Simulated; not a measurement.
# What other settings do to the phonons of SbAs (model cell, started as zinc blende)

Aim: a phonon run on SbAs (model cell, started as zinc blende) at the usual settings, then tests of other inputs against it.

Calculated with an electronic-structure code; DFT PBEsol, scalar-relativistic, plane waves, PAW.

Most raw output is cut from this account.

The structure was built from a prototype and need not be the compound's stable phase.

## (1) Set-up

The structure is cubic, space group F-43m (No. 216). Conventional cell: a = 6.428 Å, b = 6.428 Å, c = 6.428 Å, α = 90.00°, β = 90.00°, γ = 90.00°. Nearest to Sb lie 4 As at 2.78 Å. Nearest to As lie 4 Sb at 2.78 Å. Farther neighbours are not listed.

## (2) Linear response at the zone centre

The cell comes from relaxations at this level that are not shown. The zone centre comes first: it holds the modes that light can see, as far as symmetry allows. No field response is asked, since the mesh shows no gap.

File input.yaml:

```yaml
crystal:
  lattice:
    - [0.0, 3.2138340659, 3.2138340659]
    - [3.2138340659, 0.0, 3.2138340659]
    - [3.2138340659, 3.2138340659, 0.0]
  atoms:
    - { symbol: Sb, position: [0.0, 0.0, 0.0] }
    - { symbol: As, position: [0.25, 0.25, 0.25] }
kpoints:
  mp_grid: { grid: [12, 12, 12] }
hamiltonian:
  xc: pbesol
scf:
  occupations: { method: methfessel_paxton, width: 0.2 }
output:
  eigenvalues: true
phonons:
  method: dfpt
```

Run with:

```bash
> dft run input.yaml --threads 4 --pin off --max-ram 7168MiB --backend cpu --events-out ev --progress --plain --runs-dir out
```

Elapsed: 15 s, on 4 threads of Arm Neoverse V2, shared host; peak memory 0.89 GiB.

Numbers from this step:

| Property | Result |
| --- | --- |
| volume per atom | 33.19 Å³ |
| gap on the k-mesh | 0 eV |
| sum-rule residual before enforcement | 1.16e-5 eV/Å² |
| point group | -43m |
| highest optical mode at the zone centre (no LO-TO term) | 174.7 cm⁻¹ |
| lowest optical zone-centre mode | 174.7 cm⁻¹ |

Patterns of degenerate modes are one choice out of their space. The modes at Γ (shares of kinetic energy by element, %):

```
mode  frequency (cm⁻¹)  symmetry  Sb %  As %
   1               0.0  acoustic    62    38
   2               0.0  acoustic    62    38
   3               0.0  acoustic    62    38
   4             174.7        T2    38    62
   5             174.7        T2    38    62
   6             174.7        T2    38    62
```

Displacements in mode 6 (174.7 cm⁻¹), the largest set to 1:
```
Sb1  0.00 -0.62  0.00
As2  0.00  1.00  0.00
```

Before it was imposed, the acoustic sum rule was missed by 1.2e-5 eV/Å². Small misses are needed for a sound result but don't prove that mesh and cutoff are converged. The lowest optical mode is real, 175 cm⁻¹.

## (3) Response at finite wavevector

Stability and thermal properties need the whole zone. Linear response on a 4×4×4 q mesh gives force constants as far as a supercell of that size would.

Edit input.yaml of step 2 so:

```diff
@@ -18 +18,8 @@
   method: dfpt
+  qmesh: [4, 4, 4]
+  temperatures: { t_max: 1000, t_step: 50 }
+  qpath:
+    path:
+      - [[0.0, 0.0, 0.0], [-0.5, -0.5, 0.0], [-0.375, -0.375, 0.25]]
+      - [[-0.375, 0.0, 0.375], [0.0, 0.0, 0.0], [0.0, 0.0, 0.5], [-0.5, -0.25, 0.25], [-0.5, -0.5, 0.0]]
+    npoints: 10
```

The job ended after 6.4 min (4 threads; peak memory 4.1 GiB).

This step gave:

| Quantity | Value |
| --- | --- |
| sum-rule residual before enforcement | 1.18e-5 eV/Å² |
| lowest frequency on the path | -51.15 cm⁻¹ |
| highest frequency on the path or at a solved wavevector | 174.7 cm⁻¹ |
| lowest mode on the q mesh (acoustic modes at Γ apart) | -49.33 cm⁻¹ |

Frequencies (cm⁻¹) solved at each irreducible wavevector; negative means imaginary. Frequencies by wavevector, by row:

```
q in reciprocal lattice units  star  mode 1  mode 2  mode 3  mode 4  mode 5  mode 6
                        0 0 0     1       0       0       0   174.7   174.7   174.7
                     0 0 0.25     8   -29.1   -29.1    36.5   151.9   157.9   157.9
                     0 0 -0.5     4   -15.3   -15.3    80.4   126.4   151.1   151.1
                  0 0.25 0.25     6   -48.6   -48.6    59.9   138.4   138.4   145.5
                  0 0.25 -0.5    24     -40     -32    93.5   120.7   128.8   136.1
                 0 0.25 -0.25    12   -49.3   -27.1    84.2   137.4   138.3   143.1
                  0 -0.5 -0.5     3     -19     -19    96.3    99.2    99.2   107.3
              0.25 -0.5 -0.25     6   -30.7   -25.7   103.4   114.8     121   123.5
```

Symmetry leaves 8 wavevectors to solve. The lowest mode among them, the acoustic zeros apart, lies at q = (0, 0.25, -0.25) and is imaginary, 49.3i cm⁻¹, so the energy falls along it.

## (4) Test: finite displacements in the unit cell alone

The change under test: finite displacements in the unit cell alone. Against the base run the input also has a cap on SCF iterations.

input.yaml, the sections that differ from step 3:

```yaml
scf:
  occupations: { method: methfessel_paxton, width: 0.2 }
  max_iter: 90
phonons:
  method: fd
# crystal, kpoints, hamiltonian, output: as in step 3
```

Elapsed: 0.02 s, on 4 threads; peak memory 0.03 GiB.

The input was rejected at the start.

The program's message: “Error: invalid value for `phonons.supercell`: required by the finite-displacement method on a deck with neither qmesh nor qpoints — the diagonal repeat sets the real-space truncation of the force cons …”

The fault put into the input: finite displacements without a supercell.

## (5) Test: Fermi-Dirac smearing 0.25 eV

The change under test: Fermi-Dirac smearing 0.25 eV. Smearing changes how the states near the Fermi level or the gap screen a displacement. Against the base run the input also has a 2×2×2 q mesh.

input.yaml, the sections that differ from step 4:

```yaml
scf:
  occupations: { method: fermi_dirac, width: 0.25 }
phonons:
  method: dfpt
  qmesh: [2, 2, 2]
  temperatures: { t_max: 1000, t_step: 50 }
  qpath:
    path:
      - [[0.0, 0.0, 0.0], [-0.5, -0.5, 0.0], [-0.375, -0.375, 0.25]]
      - [[-0.375, 0.0, 0.375], [0.0, 0.0, 0.0], [0.0, 0.0, 0.5], [-0.5, -0.25, 0.25], [-0.5, -0.5, 0.0]]
    npoints: 10
# crystal, kpoints, hamiltonian, output: as in step 4
```

Elapsed: 68 s, on 4 threads; peak memory 1.7 GiB.

This step gave:

* sum-rule residual before enforcement: 3.82e-4 eV/Å²
* lowest frequency on the path: -25.59 cm⁻¹
* highest frequency on the path or at a solved wavevector: 158.0 cm⁻¹
* highest optical mode at the zone centre (no LO-TO term): 158.0 cm⁻¹
* lowest optical zone-centre mode: 158.0 cm⁻¹
* lowest mode on the q mesh (acoustic modes at Γ apart): -20.67 cm⁻¹

Frequencies (cm⁻¹) solved at each irreducible wavevector; negative means imaginary. Frequencies by wavevector, by row:

```
q in reciprocal lattice units  star  mode 1  mode 2  mode 3  mode 4  mode 5  mode 6
                        0 0 0     1       0       0       0     158     158     158
                     0 0 -0.5     4   -18.9   -18.9    80.6   121.2     140     140
                  0 -0.5 -0.5     3   -20.7   -20.7    95.6    95.6    97.3   114.9
```

Patterns of degenerate modes are one choice out of their space. Modes at Γ, with each element's share of the kinetic energy:

```
mode  frequency (cm⁻¹)  symmetry  Sb %  As %
   1               0.0  acoustic    62    38
   2               0.0  acoustic    62    38
   3               0.0  acoustic    62    38
   4             158.0        T2    38    62
   5             158.0        T2    38    62
   6             158.0        T2    38    62
```

With Fermi-Dirac smearing 0.25 eV the modes at Γ move by up to 16.6 cm⁻¹.

## (6) What came out

```json
{
 "highest optical mode at the zone centre (no LO-TO term), base": "175 cm⁻¹",
 "lowest optical zone-centre mode, base": "175 cm⁻¹",
 "highest optical mode at the zone centre (no LO-TO term), Fermi-Dirac smearing 0.25 eV": "158 cm⁻¹",
 "lowest optical zone-centre mode, Fermi-Dirac smearing 0.25 eV": "158 cm⁻¹"
}
```

With finite displacements in the unit cell alone the run was refused at the start: finite displacements without a supercell. With Fermi-Dirac smearing 0.25 eV the modes at Γ move by up to 16.6 cm⁻¹. The base run itself has imaginary modes: it ran to its end, but the structure is not a minimum. Where the functional closes the gap at Γ, the partly filled states at that one point of a Γ-centred mesh soften the zone-centre modes by up to a few per cent. With no gap, or one that is small against the smearing, the frequencies hang on the k mesh and the smearing, most of all near Kohn anomalies. Spin-orbit coupling is left out, which can matter for the heavy elements here. A phonon run warned that its eigensolver left some bands unconverged in a pass. The starting cell was built on a prototype and not taken from a measurement, so the phase need not exist. These are harmonic frequencies at zero temperature: anharmonic shifts, linewidths and thermal expansion are left out.

[Logs are printed without paths, hosts, clocks, repeated set-up lines and the standing remarks that a program may print on its own settings, such as how far it seeks lower states.]

[Hosts, paths, dates, database ids (printed as entryN), source tags and the programs' standing remarks are cut or masked in the printed files.]
